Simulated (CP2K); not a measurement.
# Near-edge X-ray absorption of piperazine by TDDFT, part 2 of 2

Wanted: line positions and strengths at the C K edge of piperazine.

CP2K 2026.2; core excitations of piperazine by linear-response TDDFT with core-valence separation.

So far. Step 4 (GW2X correction, C K edge): Against PBEh(45%) in aug-cc-pVDZ, the leading line moves by +6.00 eV, to 290.31 eV. Step 5 (Another functional, C K edge): Against PBEh(45%) in aug-cc-pVDZ, the leading line moves by +4.69 eV, to 289.00 eV; the strength of C1's goes from 0.0128 to 0.0238.

## Step 6: GW2X on another functional, C K edge

Level of this step: core excitations by linear-response TDDFT with core-valence separation, all-electron GAPW, PBEh(60%), GW2X correction of the core level (CP2K).

Changed: functional from PBEh(45%) to PBEh(60%) and GW2X switched on. The orbitals of the earlier run with this functional and basis are copied in, so most of the SCF is skipped.

run.inp

```
&GLOBAL
  PROJECT mol
  RUN_TYPE ENERGY
  PRINT_LEVEL LOW
  PREFERRED_DIAG_LIBRARY SCALAPACK
&END GLOBAL
&FORCE_EVAL
  &DFT
    BASIS_SET_FILE_NAME EMSL_BASIS_SETS
    POTENTIAL_FILE_NAME POTENTIAL
    AUTO_BASIS RI_XAS MEDIUM
    CHARGE 0
    &MGRID
      CUTOFF 300
      REL_CUTOFF 50
      NGRIDS 5
    &END MGRID
    &QS
      METHOD GAPW
    &END QS
    &POISSON
      PERIODIC NONE
      PSOLVER WAVELET
    &END POISSON
    &SCF
      SCF_GUESS RESTART
      EPS_SCF 1.0E-07
      MAX_SCF 60
    &END SCF
    &XC
      &XC_FUNCTIONAL
        &HYB_GGA_XC_PBEH
          _BETA 0.60
        &END HYB_GGA_XC_PBEH
      &END XC_FUNCTIONAL
      &HF
        FRACTION 0.6
        &MEMORY
          MAX_MEMORY 6000
        &END MEMORY
      &END HF
    &END XC
    &XAS_TDP
      &DONOR_STATES
        DEFINE_EXCITED BY_INDEX
        ATOM_LIST 1
        STATE_TYPES 1s
        N_SEARCH 6
        LOCALIZE
      &END DONOR_STATES
      TAMM_DANCOFF T
      N_EXCITED 30
      GRID C 150 200
      &KERNEL
        RI_REGION 3
        &XC_FUNCTIONAL
          &HYB_GGA_XC_PBEH
            _BETA 0.60
          &END HYB_GGA_XC_PBEH
        &END XC_FUNCTIONAL
        &EXACT_EXCHANGE
          FRACTION 0.6
        &END EXACT_EXCHANGE
      &END KERNEL
      &GW2X
      &END GW2X
    &END XAS_TDP
    &LOCALIZE
    &END LOCALIZE
  &END DFT
  &SUBSYS
    &CELL
      ABC 13 13 13
      PERIODIC NONE
    &END CELL
    &TOPOLOGY
      &CENTER_COORDINATES
      &END CENTER_COORDINATES
    &END TOPOLOGY
    &COORD
      C     1.436831    0.047451    0.060102
      C     0.658448   -1.278428    0.065160
      N    -0.663693   -1.190196   -0.576467
      C    -1.436831   -0.047451   -0.060102
      C    -0.658448    1.278428   -0.065160
      N     0.663693    1.190196    0.576467
      H     1.737300    0.289786   -0.974568
      H     2.362189   -0.042428    0.650075
      H     0.499593   -1.603173    1.108768
      H     1.236087   -2.072236   -0.433181
      H    -0.537373   -1.077454   -1.586478
      H    -2.362189    0.042428   -0.650075
      H    -1.737300   -0.289786    0.974568
      H    -0.499593    1.603173   -1.108768
      H    -1.236087    2.072236    0.433181
      H     0.537373    1.077454    1.586478
    &END COORD
    &KIND C
      BASIS_SET aug-cc-pVDZ
      POTENTIAL ALL
    &END KIND
    &KIND N
      BASIS_SET aug-cc-pVDZ
      POTENTIAL ALL
    &END KIND
    &KIND H
      BASIS_SET aug-cc-pVDZ
      POTENTIAL ALL
    &END KIND
  &END SUBSYS
&END FORCE_EVAL
```

The run is started by

```
OMP_NUM_THREADS=2 cp2k.psmp -i run.inp -o run.out
```

Numbers of over 12 decimals in the logs are rounded to 6 here.

The log of the run:

```text
 [... SCF ...]
 Total energy:                                              -267.713973
 [...]
  # Start of calculations for donor state of type 1s for atom   1 of kind C
    The following localized MO(s) have been associated with the donor state(s)
    based on the overlap with the components of a minimal STO basis:
                                             Spin   MO index     overlap(sum)
                                                1          3          0.99400
[...]
3                        0.009809
      Final GW2X shift for this donor MO (eV):   0.615172
    Calculations done:
    First singlet XAS excitation energy (eV):                289.614635
    Ionization potentials for XPS (GW2X):                    292.494303
  !===========================================================================!
  !     End of TDDFPT driven X-rays absorption spectroscopy calculations      !
  !===========================================================================!
 ENERGY| Total FORCE_EVAL ( QS ) energy [hartree]           -266.196626
```

Elapsed: 41 s, on 2 threads of Arm Neoverse V1, shared host; peak memory 2.7 GiB; 75 s of CPU time.

The closing ENERGY line (-266.197 Ha) differs from the SCF total energy (-267.714 Ha); it is printed after the GW2X step and isn't used here.

Against PBEh(45%) in aug-cc-pVDZ, the leading line moves by +5.31 eV, to 289.62 eV.

```
atom  GW2X shift (eV)  core ionisation energy (eV)  leading line (eV)  term value (eV)
  C1             0.62                       292.49             289.62             2.87
```

## Step 7: Another basis, C K edge

Changed: basis from aug-cc-pVDZ to pc-1.

run.inp

```
&GLOBAL
  PROJECT mol
  RUN_TYPE ENERGY
  PRINT_LEVEL LOW
  PREFERRED_DIAG_LIBRARY SCALAPACK
&END GLOBAL
&FORCE_EVAL
  &DFT
    BASIS_SET_FILE_NAME EMSL_BASIS_SETS
    POTENTIAL_FILE_NAME POTENTIAL
    AUTO_BASIS RI_XAS MEDIUM
    CHARGE 0
    &MGRID
      CUTOFF 300
      REL_CUTOFF 50
      NGRIDS 5
    &END MGRID
    &QS
      METHOD GAPW
    &END QS
    &POISSON
      PERIODIC NONE
      PSOLVER WAVELET
    &END POISSON
    &SCF
      SCF_GUESS ATOMIC
      EPS_SCF 1.0E-07
      MAX_SCF 60
    &END SCF
    &XC
      &XC_FUNCTIONAL
        &HYB_GGA_XC_PBEH
          _BETA 0.45
        &END HYB_GGA_XC_PBEH
      &END XC_FUNCTIONAL
      &HF
        FRACTION 0.45
        &MEMORY
          MAX_MEMORY 6000
        &END MEMORY
      &END HF
    &END XC
    &XAS_TDP
      &DONOR_STATES
        DEFINE_EXCITED BY_INDEX
        ATOM_LIST 1
        STATE_TYPES 1s
        N_SEARCH 6
        LOCALIZE
      &END DONOR_STATES
      TAMM_DANCOFF T
      N_EXCITED 30
      GRID C 150 200
      &KERNEL
        RI_REGION 3
        &XC_FUNCTIONAL
          &HYB_GGA_XC_PBEH
            _BETA 0.45
          &END HYB_GGA_XC_PBEH
        &END XC_FUNCTIONAL
        &EXACT_EXCHANGE
          FRACTION 0.45
        &END EXACT_EXCHANGE
      &END KERNEL
    &END XAS_TDP
    &LOCALIZE
    &END LOCALIZE
  &END DFT
  &SUBSYS
    &CELL
      ABC 13 13 13
      PERIODIC NONE
    &END CELL
    &TOPOLOGY
      &CENTER_COORDINATES
      &END CENTER_COORDINATES
    &END TOPOLOGY
    &COORD
      C     1.436831    0.047451    0.060102
      C     0.658448   -1.278428    0.065160
      N    -0.663693   -1.190196   -0.576467
      C    -1.436831   -0.047451   -0.060102
      C    -0.658448    1.278428   -0.065160
      N     0.663693    1.190196    0.576467
      H     1.737300    0.289786   -0.974568
      H     2.362189   -0.042428    0.650075
      H     0.499593   -1.603173    1.108768
      H     1.236087   -2.072236   -0.433181
      H    -0.537373   -1.077454   -1.586478
      H    -2.362189    0.042428   -0.650075
      H    -1.737300   -0.289786    0.974568
      H    -0.499593    1.603173   -1.108768
      H    -1.236087    2.072236    0.433181
      H     0.537373    1.077454    1.586478
    &END COORD
    &KIND C
      BASIS_SET pc-1
      POTENTIAL ALL
    &END KIND
    &KIND N
      BASIS_SET pc-1
      POTENTIAL ALL
    &END KIND
    &KIND H
      BASIS_SET pc-1
      POTENTIAL ALL
    &END KIND
  &END SUBSYS
&END FORCE_EVAL
```

The log of the run:

```text
 [... SCF ...]
 Total energy:                                              -267.588916
 [...]
  # Start of calculations for donor state of type 1s for atom   1 of kind C
    The following localized MO(s) have been associated with the donor state(s)
    based on the overlap with the components of a minimal STO basis:
                                             Spin   MO index     overlap(sum)
                                                1          3          0.99843
    The next best overlap for spin 1 is 0.00000 for MO with index    1
    Mulliken population analysis retricted to the associated MO(s) yields:
                                                  Spin  MO index     charge
                                                     1         3      0.999
    Calculations done:
    First singlet XAS excitation energy (eV):                284.714792
  !===========================================================================!
  !     End of TDDFPT driven X-rays absorption spectroscopy calculations      !
  !===========================================================================!
 ENERGY| Total FORCE_EVAL ( QS ) energy [hartree]           -267.588916
```

The job ended after 46 s (2 threads; peak memory 1.3 GiB; 76 s of CPU time).

Against PBEh(45%) in aug-cc-pVDZ, the leading line moves by +0.40 eV, to 284.71 eV; the strength of C1's goes from 0.0128 to 0.0239.

| atom | energy (eV) | states | strength, one atom |
| --- | --- | --- | --- |
| C1 (bonded to C, N and 2 H), 4 alike | 284.71 | 1 | 0.0239 |
|  | 285.07 | 1 | 0.0326 |
|  | 286.12 | 1 | 0.0186 |
|  | 286.58 | 1 | 0.0108 |

## Step 8: A changed run, C K edge

In this try the input is made faulty on purpose, to show what that does.

run.inp

```
&GLOBAL
  PROJECT mol
  RUN_TYPE ENERGY
  PRINT_LEVEL LOW
  PREFERRED_DIAG_LIBRARY SCALAPACK
&END GLOBAL
&FORCE_EVAL
  &DFT
    BASIS_SET_FILE_NAME EMSL_BASIS_SETS
    POTENTIAL_FILE_NAME POTENTIAL
    AUTO_BASIS RI_XAS MEDIUM
    CHARGE 0
    &MGRID
      CUTOFF 60
      REL_CUTOFF 50
      NGRIDS 5
    &END MGRID
    &QS
      METHOD GAPW
    &END QS
    &POISSON
      PERIODIC NONE
      PSOLVER WAVELET
    &END POISSON
    &SCF
      SCF_GUESS ATOMIC
      EPS_SCF 1.0E-07
      MAX_SCF 60
    &END SCF
    &XC
      &XC_FUNCTIONAL
        &HYB_GGA_XC_PBEH
          _BETA 0.45
        &END HYB_GGA_XC_PBEH
      &END XC_FUNCTIONAL
      &HF
        FRACTION 0.45
        &MEMORY
          MAX_MEMORY 6000
        &END MEMORY
      &END HF
    &END XC
    &XAS_TDP
      &DONOR_STATES
        DEFINE_EXCITED BY_INDEX
        ATOM_LIST 1
        STATE_TYPES 1s
        N_SEARCH 6
        LOCALIZE
      &END DONOR_STATES
      TAMM_DANCOFF T
      N_EXCITED 30
      GRID C 150 200
      &KERNEL
        RI_REGION 3
        &XC_FUNCTIONAL
          &HYB_GGA_XC_PBEH
            _BETA 0.45
          &END HYB_GGA_XC_PBEH
        &END XC_FUNCTIONAL
        &EXACT_EXCHANGE
          FRACTION 0.45
        &END EXACT_EXCHANGE
      &END KERNEL
    &END XAS_TDP
    &LOCALIZE
    &END LOCALIZE
  &END DFT
  &SUBSYS
    &CELL
      ABC 13 13 13
      PERIODIC NONE
    &END CELL
    &TOPOLOGY
      &CENTER_COORDINATES
      &END CENTER_COORDINATES
    &END TOPOLOGY
    &COORD
      C     1.436831    0.047451    0.060102
      C     0.658448   -1.278428    0.065160
      N    -0.663693   -1.190196   -0.576467
      C    -1.436831   -0.047451   -0.060102
      C    -0.658448    1.278428   -0.065160
      N     0.663693    1.190196    0.576467
      H     1.737300    0.289786   -0.974568
      H     2.362189   -0.042428    0.650075
      H     0.499593   -1.603173    1.108768
      H     1.236087   -2.072236   -0.433181
      H    -0.537373   -1.077454   -1.586478
      H    -2.362189    0.042428   -0.650075
      H    -1.737300   -0.289786    0.974568
      H    -0.499593    1.603173   -1.108768
      H    -1.236087    2.072236    0.433181
      H     0.537373    1.077454    1.586478
    &END COORD
    &KIND C
      BASIS_SET aug-cc-pVDZ
      POTENTIAL ALL
    &END KIND
    &KIND N
      BASIS_SET aug-cc-pVDZ
      POTENTIAL ALL
    &END KIND
    &KIND H
      BASIS_SET aug-cc-pVDZ
      POTENTIAL ALL
    &END KIND
  &END SUBSYS
&END FORCE_EVAL
```

The log of the run:

```text
 [... SCF ...]
 Total energy:                                              -266.377678
 [...]
  # Start of calculations for donor state of type 1s for atom   1 of kind C
    The following localized MO(s) have been associated with the donor state(s)
    based on the overlap with the components of a minimal STO basis:
                                             Spin   MO index     overlap(sum)
                                                1          3          0.98927
    The next best overlap for spin 1 is 0.00000 for MO with index    1
    Mulliken population analysis retricted to the associated MO(s) yields:
                                                  Spin  MO index     charge
                                                     1         3      0.989
    Calculations done:
    First singlet XAS excitation energy (eV):                287.679304
  !===========================================================================!
  !     End of TDDFPT driven X-rays absorption spectroscopy calculations      !
  !===========================================================================!
 ENERGY| Total FORCE_EVAL ( QS ) energy [hartree]           -266.377678
```

The job ended after 89 s (2 threads; peak memory 2 GiB).

The input has a fault: the plane-wave cutoff is far too low. Against PBEh(45%) in aug-cc-pVDZ, the leading line moves by +3.37 eV, to 287.68 eV; the strength of C1's goes from 0.0128 to 0.0117. The next line of C1 over the strength cut lies 0.33 eV higher, against 0.39.

| atom | energy (eV) | states | strength, one atom |
| --- | --- | --- | --- |
| C1 (bonded to C, N and 2 H), 4 alike | 287.68 | 1 | 0.0117 |
|  | 288.01 | 1 | 0.0181 |
|  | 288.65 | 1 | 0.0053 |
|  | 288.87 | 1 | 0.0047 |

## Step 9: The C K edge level by level

| level | exact exchange (%) | C1 (eV) |
| --- | --- | --- |
| PBEh(45%) | 45 | 284.31 |
| PBEh(60%) | 60 | 289.00 |
| PBEh(45%) + GW2X | 45 | 290.31 |
| PBEh(60%) + GW2X | 60 | 289.62 |

Leading lines.

## Step 10: Summary of results

| Quantity | Value |
| --- | --- |
| C 1s ionisation energy, PBEh(45%) + GW2X | C1 292.35 eV |
| C K edge, leading lines, PBEh(45%) + GW2X | C1 290.31 eV |

In words: With GW2X the ionisation energy of C1 follows the functional less (292.35 and 292.49 eV) than the term value does (2.04 and 2.87 eV). At the C K edge the leading line of C1 moves from 284.3 eV (PBEh(45%)) to 289.0 eV (PBEh(60%)); with GW2X it lies at 290.3 eV (PBEh(45%)) and 289.6 eV (PBEh(60%)). Lines are vertical, at one geometry, with no vibrational structure. GW2X ionisation energies and lines can be off by 1 to 2 eV either way, and a good line position may hide errors that cancel. These values hold no scalar relativity, about 0.1 eV for C 1s. Rydberg lines, and the discretised continuum above threshold, depend on the basis and the box.

[Banner, clock and machine lines of the logs are left out without a mark of their own.]

[Logs are printed without paths, hosts, clocks, repeated set-up lines and the standing remarks that a program may print on its own settings, such as how far it seeks lower states.]

[Hosts, paths, dates, database ids (printed as entryN), source tags and the programs' standing remarks are cut or masked in the printed files.]
